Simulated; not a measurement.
# CaVO3/CaTiO3/Rh: conductance for both polarities, part 4 of 6

Aim: does the conductance of CaVO3/CaTiO3/Rh change when the barrier's polarity is reversed? The lower electrode is CaVO3 perovskite(001), the upper one Rh fcc(001) sqrt2 x sqrt2; the barrier is CaTiO3 perovskite(001) (TiO2 and TiO2 faces). In the first transport cell, after relaxation, the nearest pair of electrode and barrier is O–Ti at 2.34 Å, along the normal, at the lower face and Rh–O at 2.24 Å, along the normal, at the upper one. A cell of one octahedron a layer forbids their tilts. All share a net of side 3.81 Å, which strains the lower electrode by +0.0 %, the upper one by -0.5 % and the barrier by -2.1 %, against typed lattice constants near PBE's. The first steps treat the bulk electrodes alone.

PBE DFT, plane waves, PAW files (the session's first sound run).

So far, transmission at the Fermi level (a spin, zone mean): step 5 (T(E) of the junction, polarity started up, gap between the electrodes 28.95 Å) 3.8e-10; step 6 (conductance on a fine mesh, polarity started up, gap between the electrodes …) 1.7e-10. Also conductance of the lead as this run defines it (G₀): step 6 0.919.

The structure was built from a prototype and need not be the compound's stable phase.

### 7. Relaxing the interfaces, polarity started down

This step: PBE DFT, plane waves, PAW files.

System of this step: CaVO3/CaTiO3/Rh. The cell holds 51 atoms: 26 O, 2 V, 8 Ca, 7 Ti and 8 Rh. Its edges and angles: a = 3.810 Å, b = 3.810 Å, c = 55.874 Å, α = 90.0°, β = 90.0°, γ = 90.0°. Vacuum lies along c.

The new interface needs a relaxation of its own, since bond lengths at the faces set the dipole and the overlap. A short slab in vacuum serves: only the barrier and the layers next to it are taken over, and later cells can add or drop layers in the barrier's middle. The dipole correction removes the field that unlike faces would set up across the vacuum.

File input.yaml:

```yaml
crystal:
  lattice:
    - [3.81, 0.0, 0.0]
    - [0.0, 3.81, 0.0]
    - [0.0, 0.0, 55.8744623569]
  atoms:
    - { symbol: O, position: [0.5, 0.0, 0.1431781115] }
    - { symbol: O, position: [0.0, 0.5, 0.1431781115] }
    - { symbol: V, position: [0.5, 0.5, 0.1431781115] }
    - { symbol: O, position: [0.5, 0.5, 0.1772723993] }
    - { symbol: Ca, position: [0.0, 0.0, 0.1772723993] }
    - { symbol: O, position: [0.5, 0.0, 0.2113666871] }
    - { symbol: O, position: [0.0, 0.5, 0.2113666871] }
    - { symbol: V, position: [0.5, 0.5, 0.2113666871] }
    - { symbol: O, position: [0.5, 0.5, 0.2454609749] }
    - { symbol: Ca, position: [0.0, 0.0, 0.2454609749] }
    - { symbol: O, position: [0.5, 0.0, 0.2885933809] }
    - { symbol: O, position: [0.0, 0.5, 0.2885933809] }
    - { symbol: Ti, position: [0.5, 0.5, 0.2846559829] }
    - { symbol: O, position: [0.5, 0.5, 0.3239046827] }
    - { symbol: Ca, position: [0.0, 0.0, 0.3199672846] }
    - { symbol: O, position: [0.5, 0.0, 0.3592159844] }
    - { symbol: O, position: [0.0, 0.5, 0.3592159844] }
    - { symbol: Ti, position: [0.5, 0.5, 0.3552785864] }
    - { symbol: O, position: [0.5, 0.5, 0.3945272862] }
    - { symbol: Ca, position: [0.0, 0.0, 0.3905898881] }
    - { symbol: O, position: [0.5, 0.0, 0.4298385879] }
    - { symbol: O, position: [0.0, 0.5, 0.4298385879] }
    - { symbol: Ti, position: [0.5, 0.5, 0.4259011898] }
    - { symbol: O, position: [0.5, 0.5, 0.4651498897] }
    - { symbol: Ca, position: [0.0, 0.0, 0.4612124916] }
    - { symbol: O, position: [0.5, 0.0, 0.5004611914] }
    - { symbol: O, position: [0.0, 0.5, 0.5004611914] }
    - { symbol: Ti, position: [0.5, 0.5, 0.4965237933] }
    - { symbol: O, position: [0.5, 0.5, 0.5357724931] }
    - { symbol: Ca, position: [0.0, 0.0, 0.5318350951] }
    - { symbol: O, position: [0.5, 0.0, 0.5710837949] }
    - { symbol: O, position: [0.0, 0.5, 0.5710837949] }
    - { symbol: Ti, position: [0.5, 0.5, 0.5671463968] }
    - { symbol: O, position: [0.5, 0.5, 0.6063950966] }
    - { symbol: Ca, position: [0.0, 0.0, 0.6024576986] }
    - { symbol: O, position: [0.5, 0.0, 0.6417063984] }
    - { symbol: O, position: [0.0, 0.5, 0.6417063984] }
    - { symbol: Ti, position: [0.5, 0.5, 0.6377690003] }
    - { symbol: O, position: [0.5, 0.5, 0.6770177001] }
    - { symbol: Ca, position: [0.0, 0.0, 0.673080302] }
    - { symbol: O, position: [0.5, 0.0, 0.7123290019] }
    - { symbol: O, position: [0.0, 0.5, 0.7123290019] }
    - { symbol: Ti, position: [0.5, 0.5, 0.7083916038] }
    - { symbol: Rh, position: [0.5, 0.0, 0.7536262647] }
    - { symbol: Rh, position: [0.0, 0.5, 0.7536262647] }
    - { symbol: Rh, position: [0.0, 0.0, 0.788024806] }
    - { symbol: Rh, position: [0.5, 0.5, 0.788024806] }
    - { symbol: Rh, position: [0.5, 0.0, 0.8224233472] }
    - { symbol: Rh, position: [0.0, 0.5, 0.8224233472] }
    - { symbol: Rh, position: [0.0, 0.0, 0.8568218885] }
    - { symbol: Rh, position: [0.5, 0.5, 0.8568218885] }
kpoints:
  mp_grid: { grid: [6, 6, 1] }
scf:
  occupations: { method: fermi_dirac, width: 0.1 }
  max_iter: 150
hamiltonian:
  xc: pbe
efield:
  axis: 3
  dipole_correction: true
relax:
  f_tol: 0.04
  max_steps: 90
output:
  forces: true
```

Started as:

```
> dft run input.yaml --threads 8 --pin off --max-ram 40960MiB --backend cuda --events-out ev --progress --plain --runs-dir out
```

Numbers of over 12 decimals in the logs are rounded to 6 here.

Output:

```text
[...]
Crystal: 51 atoms, lattice volume = 811.079 Å³
Basis set: ecut = 420 eV, 15827 PW (Γ), exchange–correlation on 54×54×750 points (8 copies of the dense FFT grid, shifted against one another)
Bands: 292, of which v1, the nominal top of the filled ones, is band 241 counted from 1 (240 counted from 0)
Symmetry: 8 space group operations
[...]
k-points: 10 of 36
[...]
- { symbol: Ca, position: [0, 0.0, 0.679063] }
    - { symbol: O, position: [0.5, 0.0, 0.726826] }
    - { symbol: O, position: [0, 0.5, 0.726826] }
    - { symbol: Ti, position: [0.5, 0.5, 0.720901] }
    - { symbol: Rh, position: [0.5, 0.0, 0.763602] }
    - { symbol: Rh, position: [0, 0.5, 0.763602] }
    - { symbol: Rh, position: [0, 0.0, 0.797246] }
    - { symbol: Rh, position: [0.5, 0.5, 0.797776] }
    - { symbol: Rh, position: [0.5, 0.0, 0.832271] }
    - { symbol: Rh, position: [0, 0.5, 0.832271] }
    - { symbol: Rh, position: [0, 0.0, 0.865506] }
    - { symbol: Rh, position: [0.5, 0.5, 0.865416] }
[key lines of the parts left out:]
SCF converged after 13 iterations
```

Run time: 18 s. Hardware: 1 × NVIDIA GB200 with 8 threads of Arm Neoverse V2, shared host; peak memory 2.1 GiB.

Step by step:

```
step  energy less that of the first step (eV)  largest force component (eV/Å)
   1                                   0.0000                          3.0764
   2                                  -1.2307                          1.2962
   3                                  -1.7584                          0.8144
   4                                  -1.8045                          0.5498
   5                                  -1.8645                          0.5614
   6                                  -1.9135                          0.2638
   7                                  -1.9439                          0.2554
   8                                  -1.9542                          0.2219
   9                                  -1.9578                          0.1551
  10                                  -1.9596                          0.0787
  11                                  -1.9603                          0.0242
```

Forces are held to the 8 operations that the run works with; a distortion that breaks them can't arise in this run.

The atoms that moved most (Å):

```
atom     dx     dy      dz  length
Ca15  0.000  0.000  -0.812   0.812
 O42  0.000  0.000   0.810   0.810
 O41  0.000  0.000   0.810   0.810
 Ca5  0.000  0.000  -0.773   0.773
Ca10  0.000  0.000  -0.741   0.741
Ti43  0.000  0.000   0.699   0.699
 O39  0.000  0.000   0.653   0.653
Ti13  0.000  0.000  -0.646   0.646
```

This step gave:

| Property | Result |
| --- | --- |
| free energy | -103894.0467 eV |
| Fermi energy | 8.756 eV |

The largest force component on a free atom ends at 0.024 eV/Å. At one or more of this run's solves the program warned of density in the dipole ramp over its bound, where dipole, forces and levels can be off.

### 8. The open system: T(E), polarity started down, gap between the electrodes 29.46 Å

This step: PBE DFT, plane waves, PAW files; ballistic transmission by layer matching between semi-infinite leads.

System of this step: CaVO3/CaTiO3/Rh. The cell holds 82 atoms: 36 O, 12 Ca, 5 V, 7 Ti and 22 Rh. Its edges and angles: a = 3.810 Å, b = 3.810 Å, c = 81.513 Å, α = 90.0°, β = 90.0°, γ = 90.0°. Regions: left electrode, 27 atoms (16 O, 6 Ca and 5 V); barrier, 33 atoms (20 O, 7 Ti and 6 Ca); right electrode, 22 atoms (22 Rh). Vacuum lies along c.

A wide window again for the changed junction, to set beside the first polarity.

File input.yaml:

```yaml
crystal:
  lattice:
    - [3.81, 0.0, 0.0]
    - [0.0, 3.81, 0.0]
    - [0.0, 0.0, 81.513025185]
  atoms:
    - { symbol: O, position: [0.5, 0.5, 0.085875846] }
    - { symbol: Ca, position: [0.0, 0.0, 0.085875846] }
    - { symbol: O, position: [0.5, 0.0, 0.1091087283] }
    - { symbol: O, position: [0.0, 0.5, 0.1091087283] }
    - { symbol: V, position: [0.5, 0.5, 0.1091087283] }
    - { symbol: O, position: [0.5, 0.5, 0.1323416107] }
    - { symbol: Ca, position: [0.0, 0.0, 0.1323416107] }
    - { symbol: O, position: [0.5, 0.0, 0.155574493] }
    - { symbol: O, position: [0.0, 0.5, 0.155574493] }
    - { symbol: V, position: [0.5, 0.5, 0.155574493] }
    - { symbol: O, position: [0.5, 0.5, 0.1788073753] }
    - { symbol: Ca, position: [0.0, 0.0, 0.1788073753] }
    - { symbol: O, position: [0.5, 0.0, 0.2020402576] }
    - { symbol: O, position: [0.0, 0.5, 0.2020402576] }
    - { symbol: V, position: [0.5, 0.5, 0.2020402576] }
    - { symbol: O, position: [0.5, 0.5, 0.2252731399] }
    - { symbol: Ca, position: [0.0, 0.0, 0.2252731399] }
    - { symbol: O, position: [0.5, 0.0, 0.2485060222] }
    - { symbol: O, position: [0.0, 0.5, 0.2485060222] }
    - { symbol: V, position: [0.5, 0.5, 0.2485060222] }
    - { symbol: O, position: [0.5, 0.5, 0.2717389045] }
    - { symbol: Ca, position: [0.0, 0.0, 0.2717389045] }
    - { symbol: O, position: [0.5, 0.0, 0.2949717868] }
    - { symbol: O, position: [0.0, 0.5, 0.2949717868] }
    - { symbol: V, position: [0.5, 0.5, 0.2949717868] }
    - { symbol: O, position: [0.5, 0.5, 0.3195447503] }
    - { symbol: Ca, position: [0.0, 0.0, 0.3139766796] }
    - { symbol: O, position: [0.5, 0.0, 0.3457024754] }
    - { symbol: O, position: [0.0, 0.5, 0.3457024754] }
    - { symbol: Ti, position: [0.5, 0.5, 0.3420061802] }
    - { symbol: O, position: [0.5, 0.5, 0.3701973476] }
    - { symbol: Ca, position: [0.0, 0.0, 0.3641702165] }
    - { symbol: O, position: [0.5, 0.0, 0.3965292013] }
    - { symbol: O, position: [0.0, 0.5, 0.3965292013] }
    - { symbol: Ti, position: [0.5, 0.5, 0.3923734254] }
    - { symbol: O, position: [0.5, 0.5, 0.4213354903] }
    - { symbol: Ca, position: [0.0, 0.0, 0.4148579466] }
    - { symbol: O, position: [0.5, 0.0, 0.4477408129] }
    - { symbol: O, position: [0.0, 0.5, 0.4477408129] }
    - { symbol: Ti, position: [0.5, 0.5, 0.4434158077] }
    - { symbol: O, position: [0.5, 0.5, 0.4726728987] }
    - { symbol: Ca, position: [0.0, 0.0, 0.4659976456] }
    - { symbol: O, position: [0.5, 0.0, 0.4991062741] }
    - { symbol: O, position: [0.0, 0.5, 0.4991062741] }
    - { symbol: Ti, position: [0.5, 0.5, 0.4947118465] }
    - { symbol: O, position: [0.5, 0.5, 0.5241047286] }
    - { symbol: Ca, position: [0.0, 0.0, 0.5173347683] }
    - { symbol: O, position: [0.5, 0.0, 0.5505373611] }
    - { symbol: O, position: [0.0, 0.5, 0.5505373611] }
    - { symbol: Ti, position: [0.5, 0.5, 0.5461258935] }
    - { symbol: O, position: [0.5, 0.5, 0.5755447349] }
    - { symbol: Ca, position: [0.0, 0.0, 0.5687672251] }
    - { symbol: O, position: [0.5, 0.0, 0.6020265456] }
    - { symbol: O, position: [0.0, 0.5, 0.6020265456] }
    - { symbol: Ti, position: [0.5, 0.5, 0.5975793426] }
    - { symbol: O, position: [0.5, 0.5, 0.6268916785] }
    - { symbol: Ca, position: [0.0, 0.0, 0.620281619] }
    - { symbol: O, position: [0.5, 0.0, 0.6530219081] }
    - { symbol: O, position: [0.0, 0.5, 0.6530219081] }
    - { symbol: Ti, position: [0.5, 0.5, 0.6489605275] }
    - { symbol: Rh, position: [0.5, 0.0, 0.6782306375] }
    - { symbol: Rh, position: [0.0, 0.5, 0.6782306375] }
    - { symbol: Rh, position: [0.0, 0.0, 0.7014738203] }
    - { symbol: Rh, position: [0.5, 0.5, 0.7014738203] }
    - { symbol: Rh, position: [0.5, 0.0, 0.7251016352] }
    - { symbol: Rh, position: [0.0, 0.5, 0.7251016352] }
    - { symbol: Rh, position: [0.0, 0.0, 0.74872945] }
    - { symbol: Rh, position: [0.5, 0.5, 0.74872945] }
    - { symbol: Rh, position: [0.5, 0.0, 0.7723572649] }
    - { symbol: Rh, position: [0.0, 0.5, 0.7723572649] }
    - { symbol: Rh, position: [0.0, 0.0, 0.7959850797] }
    - { symbol: Rh, position: [0.5, 0.5, 0.7959850797] }
    - { symbol: Rh, position: [0.5, 0.0, 0.8196128946] }
    - { symbol: Rh, position: [0.0, 0.5, 0.8196128946] }
    - { symbol: Rh, position: [0.0, 0.0, 0.8432407094] }
    - { symbol: Rh, position: [0.5, 0.5, 0.8432407094] }
    - { symbol: Rh, position: [0.5, 0.0, 0.8668685243] }
    - { symbol: Rh, position: [0.0, 0.5, 0.8668685243] }
    - { symbol: Rh, position: [0.0, 0.0, 0.8904963391] }
    - { symbol: Rh, position: [0.5, 0.5, 0.8904963391] }
    - { symbol: Rh, position: [0.5, 0.0, 0.914124154] }
    - { symbol: Rh, position: [0.0, 0.5, 0.914124154] }
kpoints:
  mp_grid: { grid: [8, 8, 1] }
scf:
  occupations: { method: fermi_dirac, width: 0.1 }
  max_iter: 150
hamiltonian:
  xc: pbe
output:
  transmission:
    kmesh: [10, 10]
    e_range: [-3, 3]
    de: 0.1
    leads: [[10, 15], [70, 72]]
  dos: { projected: true, e_range: [-6, 5], de: 0.05 }
  write_potential: true
  write_density: true
  volumetric_format: npy
```

Output:

```text
[...]
Crystal: 82 atoms, lattice volume = 1183.251 Å³
Basis set: ecut = 420 eV, 23105 PW (Γ)
Bands: 516, of which v1, the nominal top of the filled ones, is band 430 counted from 1 (429 counted from 0)
Symmetry: 8 space group operations
[...]
k-points: 15 of 64
[...]
SCF iter   1: F=—  HF=-215241.069757 eV  |F-HF|=—  |Δ(HF+E_count)|=         —  Δρ=6.74e-2  dr2=4.59e3  ethr=1.77e-3  ⟨swp⟩=9.2  Hψ=34633  notcnv=0  defer=133
[...]
SCF iter   6: F=—  HF=-215235.678718 eV  |F-HF|=—  |Δ(HF+E_count)|=   6.36e-2  Δρ=6.40e-3  dr2=2.66e1  ethr=1.77e-3  ⟨swp⟩=1.0  Hψ=7651  notcnv=0  defer=106
[...]
SCF iter  20: F=—  HF=-215235.482871 eV  |F-HF|=—  |Δ(HF+E_count)|=   2.49e-8  Δρ=3.28e-6  dr2=8.10e-7  ethr=3.24e-10  ⟨swp⟩=2.0  Hψ=8730  notcnv=0  defer=173
[...]
SCF iter  22: F=-215235.482871 eV  HF=-215235.482871 eV  |F-HF|=5.31e-8  |Δ(HF+E_count)|=   1.75e-9  Δρ=9.34e-7  dr2=5.65e-8  ethr=1.16e-11  ⟨swp⟩=14.3  Hψ=28684  notcnv=0
SCF 1 converged in 22 iterations: F = -215235.482871 eV  dr2 = 5.65e-8
[...]
transmission: 576 of 1806 steps passed
transmission: 1092 of 1806 steps passed
[...]
SCF converged after 22 iterations
[...]
--- Transmission ---
  basis      : 129 plane waves across, 86 finite elements along
  points     : 21, standing for a mesh of 10 x 10
  on the GPU : 21 of these points
[...]
channels       : 1.000000e0 a spin
[...]
slowest decay  : 0.3136 /Å at (0.5000, 0.5000)
[...]
channels       : 4.440000e0 a spin
[...]
junction   : crystal 0 to crystal 1, 18.11 to 64.62 Å
    transmission   : 5.981860e-9 a spin
[...]
```

The job ended after 25 s (1 × NVIDIA GB200 with 8 threads; peak memory 6 GiB).

This step gave:

* free energy: -215235.4829 eV
* Fermi energy: 11.83 eV
* transmission at the Fermi level (a spin, zone mean): 5.98e-9
* channels of the lower lead: 1
* channels of the upper lead: 4.44
* potential step in the lower lead: 56.1 meV
* potential step in the upper lead: 3.9 meV

One spin. Table of transmission, zone mean by energy, zero at the Fermi level:

```
energy (eV)  transmission, zone mean
      -3.00                    0.169
      -2.80                  0.00849
      -2.70                   0.0193
      -2.60                   3.1e-4
      -2.40                   5.3e-5
      -2.20                   8.1e-9
      -2.00                        0
      -1.80                        0
      -1.60                        0
      -1.30                        0
      -1.10                        0
      -0.90                  4.4e-17
      -0.70                  1.7e-10
      -0.50                  3.0e-10
      -0.30                  6.9e-10
      -0.10                   8.9e-9
       0.00                   6.0e-9
       0.10                   6.8e-9
       0.30                   2.3e-8
       0.50                   2.3e-7
       0.70                   9.5e-6
       0.90                   1.5e-4
       1.10                  0.00103
       1.30                  0.00642
       1.60                   1.6e-4
       1.80                  0.00213
       2.00                   7.9e-5
       2.20                   1.6e-6
       2.40                   6.2e-6
       2.60                  0.00151
       2.80                   0.0260
       3.00                   0.0943
```

One spin. Open channels, zone mean against energy, zero at the Fermi level:

```
energy (eV)  lower lead  upper lead
      -3.00        1.61        3.26
      -2.80        1.07        4.44
      -2.70        0.91         4.6
      -2.50        0.64        4.16
      -2.40        0.64        4.36
      -2.20        0.19        3.76
      -2.00           0        4.42
      -1.90           0        4.26
      -1.70           0        4.22
      -1.50           0        4.86
      -1.40           0        4.66
      -1.20           0        4.66
      -1.10           0        4.68
      -0.90        0.19        4.27
      -0.70        0.44        4.28
      -0.60         0.6        4.24
      -0.40         0.6        4.08
      -0.20        0.64        4.04
      -0.10        1.04        4.28
       0.00           1        4.44
       0.10           1         4.6
       0.20        1.04        4.56
       0.40        1.36        5.04
       0.60        1.48        3.17
       0.70        1.44        2.61
       0.90        1.88        1.81
       1.10         1.2        1.41
       1.20        0.88        1.73
       1.40        0.46        1.61
       1.50        0.21        1.61
       1.70        0.51        1.65
       1.90        0.55        1.65
       2.00        0.59        1.65
       2.20        0.75        1.65
       2.40        0.77        1.81
       2.50        0.82        1.89
       2.70        0.82        1.89
       2.80        0.71        1.93
       3.00         0.8        1.93
```

Transmission over k1 and k2. At 0.0000 eV from the Fermi level; zeros and values more than six decades under the largest are shown at that floor.

log10 of the mean of each cell; the least values stand at a floor. Values, 10 rows by 10 columns:
```
-13.3 -13.3 -13.3  -8.0  -8.8 -13.3  -8.8  -8.0 -13.3 -13.3
-13.3 -13.3 -13.3  -7.8  -9.3 -13.3  -9.3  -7.8 -13.3 -13.3
 -7.4  -8.0  -7.8  -7.3  -8.2  -8.6  -8.2  -7.3  -7.8  -8.0
-10.0  -8.8  -9.3  -8.2  -9.0  -9.7  -9.0  -8.2  -9.3  -8.8
-13.3 -13.3 -13.3  -8.6  -9.7 -12.8  -9.7  -8.6 -13.3 -13.3
-10.0  -8.8  -9.3  -8.2  -9.0  -9.7  -9.0  -8.2  -9.3  -8.8
 -7.4  -8.0  -7.8  -7.3  -8.2  -8.6  -8.2  -7.3  -7.8  -8.0
-13.3 -13.3 -13.3  -7.8  -9.3 -13.3  -9.3  -7.8 -13.3 -13.3
-13.3 -13.3 -13.3  -8.0  -8.8 -13.3  -8.8  -8.0 -13.3 -13.3
-13.3 -13.3 -13.3  -7.4 -10.0 -13.3 -10.0  -7.4 -13.3 -13.3
```
Columns: k1 (b1) from -0.5 to 0.4; rows upwards: k2 (b2) from -0.5 to 0.4.

Projected DOS an atom over height of the atomic layer and energy from the Fermi level. Layers: CaO VO2 CaO VO2 CaO VO2 CaO VO2 CaO VO2 Ca O TiO2 Ca O TiO2 Ca O TiO2 Ca O TiO2 Ca O TiO2 Ca O TiO2 Ca O TiO2 Rh2 Rh2 Rh2 Rh2 Rh2 Rh2 Rh2 Rh2 Rh2 Rh2 Rh2; projections on atoms miss part of the total, and the computed bands can run out at the top of the range; a column is the mean of 3 neighbouring layers, the last of those left over.

Ten even steps from '_' (0.00 states/eV) to '@' (2.17 states/eV), each cell a mean:
```
__..______________..::____..
__..__________..--==::______
________::::--==--::::......
__::....----::....__..____..
--**--::....________::::::::
::::::..____________++%%%%%%
..::....____________++****##
____________________==++++##
____________________==**++%%
____________________==******
____________________++****%%
____________________==****##
__..____________..__==++++**
::....____......----**@@@@@@
====--__..::--======++####**
--====::========--++++****++
--::::--==----======++******
::::..--------::--::==++++++
::....::--------::::****++**
......::::::----====**@@@@##
--++--------==------++####++
--====--------------==----..
```
Columns: height of the atomic layer (Å) from 8.89 to 72.6 (not evenly spaced); rows upwards: energy from the Fermi level (eV) from -6 to 2.7.

At the Fermi level the transmission is 6.0e-9, as a zone mean for one spin on this coarse mesh. At the Fermi level the layers of this cell's barrier hold from 5.1e-7 to 0.15 states an eV and atom. In the worse lead the potential repeats within 56 meV, which the program flags as too much for a lead, so G carries that doubt.

(Part 4 of 6 ends here.)

[Logs are printed without paths, hosts, clocks, repeated set-up lines and the standing remarks that a program may print on its own settings, such as how far it seeks lower states.]

[Hosts, paths, dates, database ids (printed as entryN), source tags and the programs' standing remarks are cut or masked in the printed files.]
